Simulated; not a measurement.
## 1T-BiSeBr monolayer in a perpendicular field

What dipole does a perpendicular field induce in the 1T-BiSeBr monolayer, and does the gap follow? A positive field points along +c.

Calculated with an electronic-structure code; plane-wave DFT, PBE-D3(BJ), built-in PAW.

## (1) Set-up

The cell holds 3 atoms: 1 Br, 1 Bi and 1 Se. Cell: a = 4.220 Å, b = 4.220 Å, c = 37.005 Å, α = 90.0°, β = 90.0°, γ = 120.0°. Vacuum lies along c.

## (2) Relaxing the slab

The starting cell is a guess, so the in-plane lattice and the atoms are relaxed first, with the slab cut off from its images along the normal.

The input, input.yaml:

```yaml
crystal:
  lattice:
    - [4.22, 0.0, 0.0]
    - [-2.11, 3.654627204, 0.0]
    - [0.0, 0.0, 37.0051279199]
  atoms:
    - { symbol: Br, position: [0.6666666667, 0.3333333333, 0.4593957907] }
    - { symbol: Bi, position: [0.0, 0.0, 0.501722816] }
    - { symbol: Se, position: [0.3333333333, 0.6666666667, 0.5406042093] }
  periodic: [true, true, false]
kpoints:
  mp_grid: { grid: [12, 12, 1] }
hamiltonian:
  xc: pbe
  dispersion: d3bj
scf:
  occupations: { method: fermi_dirac, width: 0.05 }
  convergence: { dr2_threshold: 1.0e-09 }
relax:
  f_tol: 0.004
  max_steps: 90
  cell: {}
output:
  write_potential: true
  write_density: true
  volumetric_format: npy
```

The run is started by

```sh
$ dft run input.yaml --threads 2 --pin off --max-ram 3072MiB --backend cpu --events-out ev --progress --plain --runs-dir out
```

Numbers of over 12 decimals in the logs are rounded to 6 here.

The program printed:

```text
Warning: relax.cell: scf.convergence.dr2_threshold = 1e-9 eV is looser than the 1.77374832426e-10 eV advised for a relaxation that steers and ends on the stress (1e-10 eV for each atom of the cell: 3, times the square of relax.cell.stress_2d_tol = 0.05 N/m over 13.0 Å (the atoms' height at the walk's start and 5 Å past either face), 3.845e-2 GPa, over a crystal's default 0.05). What an SCF threshold leaves in a stress goes as its square root, and in the free energy as the threshold itself, and one threshold admits the most on a small cell: [figures from the program's tests cut] Set scf.convergence.dr2_threshold to 1.77374832426e-10 eV or tighter. [rest of the remark cut]
Engine: dft, x86_64-unknown-linux-gnu
Pseudopotentials: kind: paw
Pseudopotential: Br, paw, valence charge 7, recommended cutoff 420 eV (normal), Br.paw
Pseudopotential: Bi, paw, valence charge 15, recommended cutoff 420 eV (normal), Bi.paw
Pseudopotential: Se, paw, valence charge 16, recommended cutoff 420 eV (normal), Se.paw
Functional definition: PBE
  parameter kappa = 0.804
  parameter beta = 0.066725
  exchange = pbe_x(kappa = kappa, mu = beta*pi^2/3)
  correlation = pbe_c(beta = beta)
Crystal: 3 atoms, lattice volume = 570.713 Å³
Basis set: ecut = 420 eV, 11049 PW (Γ), exchange–correlation on 60×60×500 points (8 copies of the dense FFT grid, shifted against one another)
Bands: 23, of which v1, the nominal top of the filled ones, is band 19 counted from 1 (18 counted from 0)
Symmetry: 6 space group operations
Space group: P3m1 (ITA 156), of the structure as read, at distance tolerance 8.3e-5 Å
k-points: 19 of 144 (time reversal used)
Non-local potential: Br, projectors of the file, l = 0: 2, l = 1: 2, l = 2: 2
Non-local potential: Bi, projectors of the file, l = 0: 2, l = 1: 2, l = 2: 2, l = 3: 2
Non-local potential: Se, projectors of the file, l = 0: 2, l = 1: 2, l = 2: 3, l = 3: 1
PAW form: soft (Blöchl's): semilocal exchange-correlation on the pseudo side does not see the compensation charge
PAW one-centre angular grid: Br, 110 points (default); XC on 64 Gauss nodes
PAW one-centre angular grid: Bi, 590 points (default); XC on 64 Gauss nodes
PAW one-centre angular grid: Se, 590 points (default); XC on 64 Gauss nodes
Initial density: superposition of atomic densities (neutral atoms: chi_scale 0, normalization atom), corrected by the library's trained network
Initial wavefunctions: pseudopotential atomic-orbital guess
Functional: x = pbe(κ = 0.804, μ = 0.219515), c = pbe(β = 0.066725)
SCF iter   1: F=—  HF=-20650.939875 eV  |F-HF|=—  |Δ(HF+E_count)|=         —  Δρ=5.08e-4  dr2=1.20e-2  ethr=1.77e-3  ⟨swp⟩=15.9  Hψ=3486  notcnv=0
preconditioner: auto → Resta (q_TF=auto, 1.737 Å⁻¹)  ε∞=1.5  [insulator: Δε(μ)=1.196 eV  Ē_g=9.665 eV  σ=0.050 eV  W_gap=1.00  n_scr=38 (ndim 8)  ℏωp=6.6 eV  f_vac=0.816  D(μ)=0.00/eV (n_scr^D=0)  ε∞_Penn≈1.5  vacuum switching on, ρ_ref=6.8e-3 e/Å³]
SCF iter   2: F=—  HF=-20650.943693 eV  |F-HF|=—  |Δ(HF+E_count)|=   3.82e-3  Δρ=9.01e-4  dr2=3.61e-2  ethr=3.15e-5  ⟨swp⟩=4.5  Hψ=1252  notcnv=0
SCF iter   3: F=—  HF=-20650.940396 eV  |F-HF|=—  |Δ(HF+E_count)|=   3.30e-3  Δρ=2.52e-4  dr2=3.41e-3  ethr=3.15e-5  ⟨swp⟩=2.9  Hψ=625  notcnv=0
SCF iter   4: F=—  HF=-20650.940460 eV  |F-HF|=—  |Δ(HF+E_count)|=   6.42e-5  Δρ=9.64e-5  dr2=1.91e-4  ethr=8.97e-6  ⟨swp⟩=1.6  Hψ=502  notcnv=0
SCF iter   5: F=—  HF=-20650.940577 eV  |F-HF|=—  |Δ(HF+E_count)|=   1.17e-4  Δρ=3.47e-5  dr2=6.14e-6  ethr=5.04e-7  ⟨swp⟩=3.1  Hψ=728  notcnv=0
SCF iter   6: F=—  HF=-20650.940588 eV  |F-HF|=—  |Δ(HF+E_count)|=   1.08e-5  Δρ=7.82e-6  dr2=4.53e-7  ethr=1.62e-8  ⟨swp⟩=3.5  Hψ=965  notcnv=0
SCF iter   7: F=—  HF=-20650.940393 eV  |F-HF|=—  |Δ(HF+E_count)|=   1.95e-4  Δρ=2.07e-6  dr2=2.79e-8  ethr=1.19e-9  ⟨swp⟩=3.3  Hψ=934  notcnv=0
SCF iter   8: F=—  HF=-20650.940393 eV  |F-HF|=—  |Δ(HF+E_count)|=   1.87e-8  Δρ=5.82e-7  dr2=4.51e-9  ethr=7.33e-11  ⟨swp⟩=2.9  Hψ=824  notcnv=0
SCF iter   9: F=-20650.940393 eV  HF=-20650.940393 eV  |F-HF|=1.19e-9  |Δ(HF+E_count)|=   1.98e-8  Δρ=2.49e-7  dr2=7.94e-10  ethr=2.63e-12  ⟨swp⟩=12.7  Hψ=3575  notcnv=0
SCF 1 converged in 9 iterations: F = -20650.940393 eV  dr2 = 7.94e-10
  greatest PAW one-centre occupation: 1.000 electrons in one spin orbital (limit 2), on the Se atom at site 2 (counted from 0), in its partial waves of l = 2
relax step   1: F+E_penalty+E_count = -20650.94039321 eV  Δ(F+E_penalty+E_count) = +0.000e0 eV  max|allowed force component| = 1.517e0 eV/Å  Δτ_max = 0.0000 Å  P = +2.056 N/m  Ω = 570.713 Å³  fix = [c, alpha, beta]  reactions: c +0.000 N/m  (9 SCF iters, accepted)
Crystal: 3 atoms, lattice volume = 573.142 Å³
Basis set: ecut = 420 eV, 11109 PW (Γ), exchange–correlation on 60×60×500 points (8 copies of the dense FFT grid, shifted against one another)
Initial density: handed on by an earlier stage of this run
Initial wavefunctions: those handed on with the density
iter 1 solved again at ethr=6.14e-4 eV; its pass at ethr=3.10e-3 eV (dr2=2.33e-1 eV) is discarded
SCF iter   1: F=—  HF=-20651.224265 eV  |F-HF|=—  |Δ(HF+E_count)|=         —  Δρ=2.31e-3  dr2=2.64e-1  ethr=6.14e-4  ⟨swp⟩=2.0  Hψ=2947  notcnv=0
eigensolver tolerance schedule calibrated: the retry pair's looser diagonalisation under-reported the residual by θ = 0.12 (0.17/decade); ethr = c·dr2/N_el runs at the constant in force after the calibration composes with the one it found (an armed cap, an earlier calibration), c = 3.6e-2
preconditioner: auto → Resta (q_TF=auto, 1.736 Å⁻¹)  ε∞=1.5  [insulator: Δε(μ)=1.350 eV  Ē_g=9.320 eV  σ=0.050 eV  W_gap=1.00  n_scr=38 (ndim 8)  ℏωp=6.6 eV  f_vac=0.807  D(μ)=0.00/eV (n_scr^D=0)  ε∞_Penn≈1.5  vacuum switching on, ρ_ref=6.3e-3 e/Å³]
SCF iter   2: F=—  HF=-20651.314282 eV  |F-HF|=—  |Δ(HF+E_count)|=   9.00e-2  Δρ=4.82e-3  dr2=1.26e0  ethr=2.51e-4  ⟨swp⟩=6.1  Hψ=1395  notcnv=0  recentre
SCF iter   3: F=—  HF=-20651.193272 eV  |F-HF|=—  |Δ(HF+E_count)|=   1.21e-1  Δρ=1.14e-3  dr2=3.20e-2  ethr=2.51e-4  ⟨swp⟩=5.9  Hψ=1311  notcnv=0
SCF iter   4: F=—  HF=-20651.188748 eV  |F-HF|=—  |Δ(HF+E_count)|=   4.52e-3  Δρ=3.89e-4  dr2=7.61e-4  ethr=3.04e-5  ⟨swp⟩=3.5  Hψ=910  notcnv=0
SCF iter   5: F=—  HF=-20651.188821 eV  |F-HF|=—  |Δ(HF+E_count)|=   7.24e-5  Δρ=9.05e-5  dr2=4.01e-5  ethr=7.23e-7  ⟨swp⟩=3.5  Hψ=970  notcnv=0
SCF iter   6: F=—  HF=-20651.188817 eV  |F-HF|=—  |Δ(HF+E_count)|=   3.94e-6  Δρ=3.25e-5  dr2=8.98e-6  ethr=3.82e-8  ⟨swp⟩=3.8  Hψ=1003  notcnv=0
SCF iter   7: F=—  HF=-20651.188627 eV  |F-HF|=—  |Δ(HF+E_count)|=   1.90e-4  Δρ=8.33e-6  dr2=4.45e-7  ethr=8.54e-9  ⟨swp⟩=2.9  Hψ=801  notcnv=0
[...]
SCF iter   3: F=—  HF=-20651.192378 eV  |F-HF|=—  |Δ(HF+E_count)|=   8.63e-5  Δρ=2.08e-4  dr2=2.15e-3  ethr=2.12e-6  ⟨swp⟩=3.4  Hψ=751  notcnv=0  recentre
SCF iter   4: F=—  HF=-20651.192189 eV  |F-HF|=—  |Δ(HF+E_count)|=   1.89e-4  Δρ=1.07e-4  dr2=2.80e-4  ethr=2.12e-6  ⟨swp⟩=2.4  Hψ=543  notcnv=0
SCF iter   5: F=—  HF=-20651.192169 eV  |F-HF|=—  |Δ(HF+E_count)|=   2.07e-5  Δρ=3.37e-5  dr2=4.85e-6  ethr=7.36e-7  ⟨swp⟩=2.2  Hψ=548  notcnv=0
SCF iter   6: F=—  HF=-20651.192172 eV  |F-HF|=—  |Δ(HF+E_count)|=   3.07e-6  Δρ=9.75e-6  dr2=4.89e-7  ethr=1.28e-8  ⟨swp⟩=3.2  Hψ=879  notcnv=0
SCF iter   7: F=—  HF=-20651.191985 eV  |F-HF|=—  |Δ(HF+E_count)|=   1.87e-4  Δρ=2.54e-6  dr2=2.82e-8  ethr=1.29e-9  ⟨swp⟩=3.7  Hψ=899  notcnv=0
SCF iter   8: F=—  HF=-20651.191985 eV  |F-HF|=—  |Δ(HF+E_count)|=   5.16e-8  Δρ=5.35e-7  dr2=1.56e-9  ethr=7.42e-11  ⟨swp⟩=3.2  Hψ=744  notcnv=0
SCF iter   9: F=-20651.191985 eV  HF=-20651.191985 eV  |F-HF|=1.31e-10  |Δ(HF+E_count)|=   4.86e-9  Δρ=1.46e-7  dr2=1.19e-10  ethr=2.63e-12  ⟨swp⟩=12.2  Hψ=3359  notcnv=0
SCF 3 converged in 9 iterations: F = -20651.191985 eV  dr2 = 1.19e-10
relax step   3: F+E_penalty+E_count = -20651.19198474 eV  Δ(F+E_penalty+E_count) = -3.357e-3 eV  max|allowed force component| = 2.783e-1 eV/Å  Δτ_max = 0.0472 Å  P = -1.124 N/m  Ω = 572.042 Å³  energy of the carried Pulay correction = -2.839e-5 eV  fix = [c, alpha, beta]  reactions: c -0.000 N/m  (9 SCF iters, accepted)
[...]
relax step   4: F+E_penalty+E_count = -20651.21071483 eV  Δ(F+E_penalty+E_count) = -1.873e-2 eV  max|allowed force component| = 4.457e-2 eV/Å  Δτ_max = 0.0192 Å  P = -0.632 N/m  Ω = 561.404 Å³  energy of the carried Pulay correction = +2.006e-4 eV  fix = [c, alpha, beta]  reactions: c -0.000 N/m  (9 SCF iters, accepted)
[...]
relax step   5: F+E_penalty+E_count = -20651.21980199 eV  Δ(F+E_penalty+E_count) = -9.087e-3 eV  max|allowed force component| = 7.475e-2 eV/Å  Δτ_max = 0.0323 Å  P = -0.010 N/m  Ω = 545.528 Å³  energy of the carried Pulay correction = +5.504e-4 eV  fix = [c, alpha, beta]  reactions: c -0.000 N/m  (9 SCF iters, accepted)
[...]
relax step   6: F+E_penalty+E_count = -20651.22009551 eV  Δ(F+E_penalty+E_count) = -2.935e-4 eV  max|allowed force component| = 1.751e-2 eV/Å  Δτ_max = 0.0058 Å  P = +0.015 N/m  Ω = 544.432 Å³  energy of the carried Pulay correction = +5.750e-4 eV  fix = [c, alpha, beta]  reactions: c +0.000 N/m  (8 SCF iters, accepted)
[...]
relax step   7: F+E_penalty+E_count = -20651.22011619 eV  Δ(F+E_penalty+E_count) = -2.069e-5 eV  max|allowed force component| = 8.751e-4 eV/Å  Δτ_max = 0.0018 Å  P = -0.001 N/m  Ω = 544.518 Å³  energy of the carried Pulay correction = +5.730e-4 eV  fix = [c, alpha, beta]  reactions: c -0.000 N/m  (7 SCF iters, accepted)
Initial wavefunctions: pseudopotential atomic-orbital guess (no wavefunctions were taken with the density)
iter 1 solved again at ethr=1.31e-6 eV; its pass at ethr=3.10e-3 eV (dr2=4.99e-4 eV) is discarded
SCF iter   1: F=—  HF=-20651.219569 eV  |F-HF|=—  |Δ(HF+E_count)|=         —  Δρ=1.92e-5  dr2=3.74e-7  ethr=1.31e-6  ⟨swp⟩=5.8  Hψ=5039  notcnv=0
eigensolver tolerance schedule: the retry pair's looser diagonalisation over-reported the residual by 1334.94 of it (diagonalisation noise at 1.31 of the residual, at the tolerance the schedule requests for it); recorded, not acted on — ethr = c·dr2/N_el stays at c = 1.0e-1
preconditioner: auto → Resta (q_TF=auto, 1.751 Å⁻¹)  ε∞=1.5  [insulator: Δε(μ)=1.663 eV  Ē_g=9.260 eV  σ=0.050 eV  W_gap=1.00  n_scr=20 (ndim 8)  ℏωp=6.8 eV  f_vac=0.803  D(μ)=0.00/eV (n_scr^D=0)  ε∞_Penn≈1.5  vacuum switching on, ρ_ref=6.2e-3 e/Å³]
SCF iter   2: F=—  HF=-20651.219555 eV  |F-HF|=—  |Δ(HF+E_count)|=   1.41e-5  Δρ=9.68e-6  dr2=1.81e-7  ethr=9.84e-10  ⟨swp⟩=4.5  Hψ=1272  notcnv=0
SCF iter   3: F=—  HF=-20651.219555 eV  |F-HF|=—  |Δ(HF+E_count)|=   2.00e-7  Δρ=5.36e-6  dr2=9.99e-7  ethr=4.76e-10  ⟨swp⟩=3.1  Hψ=763  notcnv=0  recentre
SCF iter   4: F=—  HF=-20651.219555 eV  |F-HF|=—  |Δ(HF+E_count)|=   7.39e-8  Δρ=2.09e-6  dr2=2.45e-8  ethr=4.76e-10  ⟨swp⟩=2.6  Hψ=613  notcnv=0
SCF iter   5: F=—  HF=-20651.219555 eV  |F-HF|=—  |Δ(HF+E_count)|=   4.11e-9  Δρ=8.77e-7  dr2=1.08e-9  ethr=6.45e-11  ⟨swp⟩=2.5  Hψ=615  notcnv=0
SCF iter   6: F=-20651.219555 eV  HF=-20651.219555 eV  |F-HF|=2.55e-11  |Δ(HF+E_count)|=   1.54e-9  Δρ=1.43e-7  dr2=7.94e-11  ethr=2.63e-12  ⟨swp⟩=16.5  Hψ=3870  notcnv=0
SCF 8 converged in 6 iterations: F = -20651.219555 eV  dr2 = 7.94e-11
relax step   8: F+E_penalty+E_count = -20651.21955499 eV  Δ(F+E_penalty+E_count) = +5.612e-4 eV  max|allowed force component| = 8.520e-4 eV/Å  Δτ_max = 0.0000 Å  P = -0.001 N/m  Ω = 544.518 Å³  fix = [c, alpha, beta]  reactions: c -0.000 N/m  stress off target by 1.38e-3 N/m on what of the cell is left free  SCF on the basis re-selected at this cell (its energy is not comparable with the rows above)  (6 SCF iters)
basis re-selected at this cell: Δ(F+E_penalty+E_count) = +5.612e-4 eV, ΔP = -0.000 N/m vs the last step (what re-selecting the basis moved, of the pressure what is left beyond the Pulay correction that the steps carried, after the strain that the cell walked since its last selection, with what the two solves' SCF thresholds leave and, on support functions, any second-order correction that the steps lacked; it is no m [...]
SCF converged after 6 iterations
Free energy (F): -20651.219555 eV
Harris-Foulkes:  -20651.219555 eV  (|F-HF|=2.55e-11)
Internal energy: -20651.219555 eV  (E = F + TS)
E sigma→0 (E₀):  -20651.219555 eV
Fermi energy:    -5.437150 eV
--- Per-component energies (eV) ---
  E_band       = -1021.930006
  E_kinetic    = 551.473987
  E_local      = -72640.182950  (includes V_loc(G=0)·N_el)
  E_nonlocal   = 36.694191
  E_hartree    = 35726.992714
  E_xc         = -519.934251
  E_vxc        = -345.551879  (∫ρ·V_xc dr)
  E_paw        = -14820.504334  (= ΣΔE_a)
  E_vpaw       = -78.347116  (= ΣTr[D̂ρ^β])
  E_aug_tail   = -0.000992  (compensation charges beyond the density's cutoff)
  E_ewald      = 31014.939159
  E_disp       = -0.697078  (pairwise vdW)
  E_smearing   = -0.000000  (= −TS)
  E_closure    = -0.000000  (closes the sum)
  Σ components = -20651.219555   (vs F -20651.219555, Δ=0.00e0)
--- Forces (eV/Å), atoms counted from 1 ---
  atom   1  Br     0.00000000     0.00000000     0.00085211
  atom   2  Bi     0.00000000     0.00000000    -0.00036723
  atom   3  Se    -0.00000000     0.00000000    -0.00048455
  max |Σ_I F_I| component: 3.36e-7 eV/Å
--- 2D stress c σ (N/m, compression-positive) ---
       -0.001385       0.000000      -0.000000
        0.000000      -0.001385       0.000000
       -0.000000       0.000000      -0.000000
  P = ½ c Tr σ = -0.0014 N/m
--- Band table (eV; the first three rows and the last of 19) ---
  k-point 0: bands = [... 15 lower, -7.6786, -7.0027, -7.0027, -6.6996, -4.6737, -3.3936, -3.3936, -0.6603]
  k-point 1: bands = [... 15 lower, -7.7745, -7.3337, -7.0276, -6.4584, -4.3625, -3.4584, -3.2881, -0.5459]
  k-point 2: bands = [... 15 lower, -8.0115, -7.6034, -7.0954, -6.3607, -4.0254, -3.1985, -3.0407, -0.3287]
  k-point 18: bands = [... 15 lower, -9.4733, -7.7788, -7.5558, -6.7652, -3.0074, -2.5914, -1.9604, 1.3630]
  the weakly bound empty levels are not read free of the cell's end (no_gap_told)
--- Relaxed structure (7 steps of the walk, 7 accepted, 1 SCFs on fresh bases) ---
  F+E_penalty+E_count = -20651.21955499 eV   max|allowed force component| = 8.520e-4 eV/Å   (the final SCF, on the basis selected at the relaxed cell)
  cell:  # Å, volume = 544.5179 Å³
    - [4.122017, 0.0, 0]
    - [-2.061009, 3.569772, 0]
    - [0, 0, 37.0051279199]
  atoms:
    - { symbol: Br, position: [0.666667, 0.333333, 0.451672] }
    - { symbol: Bi, position: [2.6711173313642385e-18, 7.631763803897829e-19, 0.503759] }
    - { symbol: Se, position: [0.333333, 0.666667, 0.546291] }
```

Run time: 99 s. Hardware: 2 threads of Intel Xeon Platinum 8259CL at 2.50GHz (Skylake/Cascade Lake), shared host; peak memory 0.85 GiB; 3.2 min of CPU time.

The steps of the relaxation:

| step | energy less that of the first step (eV) | largest force component (eV/Å) | volume (Å³) |
| --- | --- | --- | --- |
| 1 | 0.0000 | 1.5172 | 570.71 |
| 2 | -0.2482 | 0.2074 | 573.14 |
| 3 | -0.2516 | 0.2783 | 572.04 |
| 4 | -0.2703 | 0.0446 | 561.40 |
| 5 | -0.2794 | 0.0747 | 545.53 |
| 6 | -0.2797 | 0.0175 | 544.43 |
| 7 | -0.2797 | 0.0009 | 544.52 |
| 8* | -0.2792 | 0.0009 | 544.52 |

Relaxation steps marked * repeat the geometry before them on a plane-wave basis chosen anew for their cell, so energy and pressure can jump there.

Forces are held to the 6 operations that the run works with; a distortion that breaks them can't arise in this run.

| cell as run | before | after | change |
| --- | --- | --- | --- |
| a (Å) | 4.220 | 4.122 | -2.3 % |
| b (Å) | 4.220 | 4.122 | -2.3 % |

The atoms that moved most (Å, along periodic axes as changes of fractional coordinates times the final cell, across vacuum about the mean position):

| atom | dx | dy | dz | length |
| --- | --- | --- | --- | --- |
| Br1 | 0.000 | 0.000 | -0.286 | 0.286 |
| Se3 | 0.000 | 0.000 | 0.210 | 0.210 |
| Bi2 | 0.000 | 0.000 | 0.075 | 0.075 |

Final coordinates:

```
Br Bi Se
1.0
     4.12202    0.00000    0.00000
    -2.06101    3.56977    0.00000
     0.00000    0.00000   37.00513
Br Bi Se
1 1 1
Direct
  0.66667 0.33333 0.45167
  0.00000 0.00000 0.50376
  0.33333 0.66667 0.54629
```

The lattice constant a goes from 4.220 to 4.122 Å.

(Continued in part 2 of 2.)

[Logs are printed without paths, hosts, clocks, repeated set-up lines and the standing remarks that a program may print on its own settings, such as how far it seeks lower states.]

[Hosts, paths, dates, database ids (printed as entryN), source tags and the programs' standing remarks are cut or masked in the printed files.]

[Maps of the electrostatic potential energy from the program leave out the sawtooth potential of an applied field or a dipole correction, so their vacuum need not be flat; planar profiles and work functions include it.]
